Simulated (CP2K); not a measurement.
# Near-edge X-ray absorption of thietane by TDDFT, part 2 of 2

Wanted: line positions and strengths at the S L₂,₃ edge of thietane.

CP2K 2026.2; core excitations of thietane by linear-response TDDFT with core-valence separation.

So far. Step 4 (GW2X correction, S L₂,₃ edge): The lowest line over the strength cut lies at 165.81 eV, against 162.59 eV (PBEh(45%), aug-cc-pVDZ). Step 5 (Another functional, S L₂,₃ edge): The lowest line over the strength cut lies at 163.70 eV, against 162.59 eV (PBEh(45%), aug-cc-pVDZ).

## (6) Another basis, S L₂,₃ edge

Level of this step: core excitations by linear-response TDDFT with core-valence separation, all-electron GAPW, PBEh(45%), spin-orbit coupling (CP2K).

Changed: basis from aug-cc-pVDZ to pc-2.

File run.inp:

```
&GLOBAL
  PROJECT mol
  RUN_TYPE ENERGY
  PRINT_LEVEL LOW
  PREFERRED_DIAG_LIBRARY SCALAPACK
&END GLOBAL
&FORCE_EVAL
  &DFT
    BASIS_SET_FILE_NAME EMSL_BASIS_SETS
    POTENTIAL_FILE_NAME POTENTIAL
    AUTO_BASIS RI_XAS MEDIUM
    CHARGE 0
    &MGRID
      CUTOFF 300
      REL_CUTOFF 50
      NGRIDS 5
    &END MGRID
    &QS
      METHOD GAPW
    &END QS
    &POISSON
      PERIODIC NONE
      PSOLVER WAVELET
    &END POISSON
    &SCF
      SCF_GUESS ATOMIC
      EPS_SCF 1.0E-07
      MAX_SCF 60
    &END SCF
    &RELATIVISTIC
      METHOD ZORA
      ZORA_TYPE MP
      TRANSFORMATION ATOM
    &END RELATIVISTIC
    &XC
      &XC_FUNCTIONAL
        &HYB_GGA_XC_PBEH
          _BETA 0.45
        &END HYB_GGA_XC_PBEH
      &END XC_FUNCTIONAL
      &HF
        FRACTION 0.45
        &MEMORY
          MAX_MEMORY 3600
        &END MEMORY
      &END HF
    &END XC
    &XAS_TDP
      &DONOR_STATES
        DEFINE_EXCITED BY_INDEX
        ATOM_LIST 3
        STATE_TYPES 2p
        N_SEARCH 8
        LOCALIZE
      &END DONOR_STATES
      TAMM_DANCOFF T
      N_EXCITED 16
      EXCITATIONS RCS_SINGLET
      EXCITATIONS RCS_TRIPLET
      SOC
      GRID S 150 200
      &KERNEL
        RI_REGION 3
        &XC_FUNCTIONAL
          &HYB_GGA_XC_PBEH
            _BETA 0.45
          &END HYB_GGA_XC_PBEH
        &END XC_FUNCTIONAL
        &EXACT_EXCHANGE
          FRACTION 0.45
        &END EXACT_EXCHANGE
      &END KERNEL
    &END XAS_TDP
    &LOCALIZE
    &END LOCALIZE
  &END DFT
  &SUBSYS
    &CELL
      ABC 12 12 12
      PERIODIC NONE
    &END CELL
    &TOPOLOGY
      &CENTER_COORDINATES
      &END CENTER_COORDINATES
    &END TOPOLOGY
    &COORD
      C    -0.081858    0.433739   -0.582121
      C     1.176997   -0.136019    0.108621
      S     0.161777   -1.411319    0.982044
      C    -1.109226   -0.213821    0.373198
      H    -0.127318    1.530186   -0.648653
      H    -0.185539    0.023877   -1.594347
      H     1.949347   -0.551427   -0.548399
      H     1.639705    0.557830    0.822628
      H    -1.442200    0.452526    1.179743
      H    -1.981685   -0.685573   -0.092716
    &END COORD
    &KIND C
      BASIS_SET pc-2
      POTENTIAL ALL
    &END KIND
    &KIND S
      BASIS_SET pc-2
      POTENTIAL ALL
    &END KIND
    &KIND H
      BASIS_SET pc-2
      POTENTIAL ALL
    &END KIND
  &END SUBSYS
&END FORCE_EVAL
```

Command:

```
> OMP_NUM_THREADS=2 cp2k.psmp -i run.inp -o run.out
```

Numbers of over 12 decimals in the logs are rounded to 6 here.

The program printed:

```text
 [... SCF ...]
 Total energy:                                              -517.503268
 [...]
  # Start of calculations for donor state of type 2p for atom   3 of kind S
    The following localized MO(s) have been associated with the donor state(s)
    based on the overlap with the components of a minimal STO basis:
                                             Spin   MO index     overlap(sum)
                                                1          6          1.43675
[...]
1         8      1.000
    Calculations done:
    First singlet XAS excitation energy (eV):                162.255937
    First triplet XAS excitation energy (eV):                161.990460
    First SOC XAS excitation energy (eV):                    161.640262
  !===========================================================================!
  !     End of TDDFPT driven X-rays absorption spectroscopy calculations      !
  !===========================================================================!
 ENERGY| Total FORCE_EVAL ( QS ) energy [hartree]           -517.503268
```

The job ended after 58 s (2 threads of Arm Neoverse V2, shared host; peak memory 2 GiB).

The lowest line over the strength cut lies at 161.87 eV, against 162.59 eV (PBEh(45%), aug-cc-pVDZ).

| atom | energy (eV) | states | strength, one atom |
| --- | --- | --- | --- |
| S3 (bonded to 2 C) | 161.87 | 1 | 0.0032 |
|  | 162.15 | 1 | 0.0025 |
|  | 162.97 | 1 | 0.0030 |
|  | 163.29 | 1 | 0.0055 |

## (7) A changed run, S L₂,₃ edge

In this try the input is made faulty on purpose, to show what that does.

File run.inp:

```
&GLOBAL
  PROJECT mol
  RUN_TYPE ENERGY
  PRINT_LEVEL LOW
  PREFERRED_DIAG_LIBRARY SCALAPACK
&END GLOBAL
&FORCE_EVAL
  &DFT
    BASIS_SET_FILE_NAME EMSL_BASIS_SETS
    POTENTIAL_FILE_NAME POTENTIAL
    AUTO_BASIS RI_XAS MEDIUM
    CHARGE 0
    &MGRID
      CUTOFF 60
      REL_CUTOFF 50
      NGRIDS 5
    &END MGRID
    &QS
      METHOD GAPW
    &END QS
    &POISSON
      PERIODIC NONE
      PSOLVER WAVELET
    &END POISSON
    &SCF
      SCF_GUESS ATOMIC
      EPS_SCF 1.0E-07
      MAX_SCF 60
    &END SCF
    &RELATIVISTIC
      METHOD ZORA
      ZORA_TYPE MP
      TRANSFORMATION ATOM
    &END RELATIVISTIC
    &XC
      &XC_FUNCTIONAL
        &HYB_GGA_XC_PBEH
          _BETA 0.45
        &END HYB_GGA_XC_PBEH
      &END XC_FUNCTIONAL
      &HF
        FRACTION 0.45
        &MEMORY
          MAX_MEMORY 3600
        &END MEMORY
      &END HF
    &END XC
    &XAS_TDP
      &DONOR_STATES
        DEFINE_EXCITED BY_INDEX
        ATOM_LIST 3
        STATE_TYPES 2p
        N_SEARCH 8
        LOCALIZE
      &END DONOR_STATES
      TAMM_DANCOFF T
      N_EXCITED 16
      EXCITATIONS RCS_SINGLET
      EXCITATIONS RCS_TRIPLET
      SOC
      GRID S 150 200
      &KERNEL
        RI_REGION 3
        &XC_FUNCTIONAL
          &HYB_GGA_XC_PBEH
            _BETA 0.45
          &END HYB_GGA_XC_PBEH
        &END XC_FUNCTIONAL
        &EXACT_EXCHANGE
          FRACTION 0.45
        &END EXACT_EXCHANGE
      &END KERNEL
    &END XAS_TDP
    &LOCALIZE
    &END LOCALIZE
  &END DFT
  &SUBSYS
    &CELL
      ABC 12 12 12
      PERIODIC NONE
    &END CELL
    &TOPOLOGY
      &CENTER_COORDINATES
      &END CENTER_COORDINATES
    &END TOPOLOGY
    &COORD
      C    -0.081858    0.433739   -0.582121
      C     1.176997   -0.136019    0.108621
      S     0.161777   -1.411319    0.982044
      C    -1.109226   -0.213821    0.373198
      H    -0.127318    1.530186   -0.648653
      H    -0.185539    0.023877   -1.594347
      H     1.949347   -0.551427   -0.548399
      H     1.639705    0.557830    0.822628
      H    -1.442200    0.452526    1.179743
      H    -1.981685   -0.685573   -0.092716
    &END COORD
    &KIND C
      BASIS_SET aug-cc-pVDZ
      POTENTIAL ALL
    &END KIND
    &KIND S
      BASIS_SET aug-cc-pVDZ
      POTENTIAL ALL
    &END KIND
    &KIND H
      BASIS_SET aug-cc-pVDZ
      POTENTIAL ALL
    &END KIND
  &END SUBSYS
&END FORCE_EVAL
```

The program printed:

```text
 [... SCF ...]
 Total energy:                                              -515.064892
 [...]
  # Start of calculations for donor state of type 2p for atom   3 of kind S
    The following localized MO(s) have been associated with the donor state(s)
    based on the overlap with the components of a minimal STO basis:
                                             Spin   MO index     overlap(sum)
                                                1          6          1.12850
[...]
1         8      1.004
    Calculations done:
    First singlet XAS excitation energy (eV):                158.327993
    First triplet XAS excitation energy (eV):                158.184115
    First SOC XAS excitation energy (eV):                    158.121421
  !===========================================================================!
  !     End of TDDFPT driven X-rays absorption spectroscopy calculations      !
  !===========================================================================!
 ENERGY| Total FORCE_EVAL ( QS ) energy [hartree]           -515.064892
```

Wall time 21 s (2 threads); peak memory 0.9 GiB; 37 s of CPU time.

The input has a fault: the plane-wave cutoff is far too low. The lowest line over the strength cut lies at 160.05 eV, against 162.59 eV (PBEh(45%), aug-cc-pVDZ).

```csv
atom,energy (eV),states,"strength, one atom"
S3 (bonded to 2 C),160.05,1,0.0107
,161.38,1,0.0022
,162.20,1,0.0006
,162.38,3,0.0003
```

## (8) The S L₂,₃ edge level by level

```csv
level,exact exchange (%),S3 (eV)
PBEh(45%),45,162.7
BHandHLYP,50,163.9
PBEh(45%) + GW2X,45,165.9
```

First maxima of the broadened partial spectra.

## (9) Summary of results

```
S L₂,₃ edge, leading lines, PBEh(45%) + GW2X : S3 167.16 eV
```

In words: Lines are vertical, at one geometry, with no vibrational structure. GW2X ionisation energies and lines can be off by 1 to 2 eV either way, and a good line position may hide errors that cancel. Rydberg lines, and the discretised continuum above threshold, depend on the basis and the box.

[Banner, clock and machine lines of the logs are left out without a mark of their own.]

[Logs are printed without paths, hosts, clocks, repeated set-up lines and the standing remarks that a program may print on its own settings, such as how far it seeks lower states.]

[Hosts, paths, dates, database ids (printed as entryN), source tags and the programs' standing remarks are cut or masked in the printed files.]
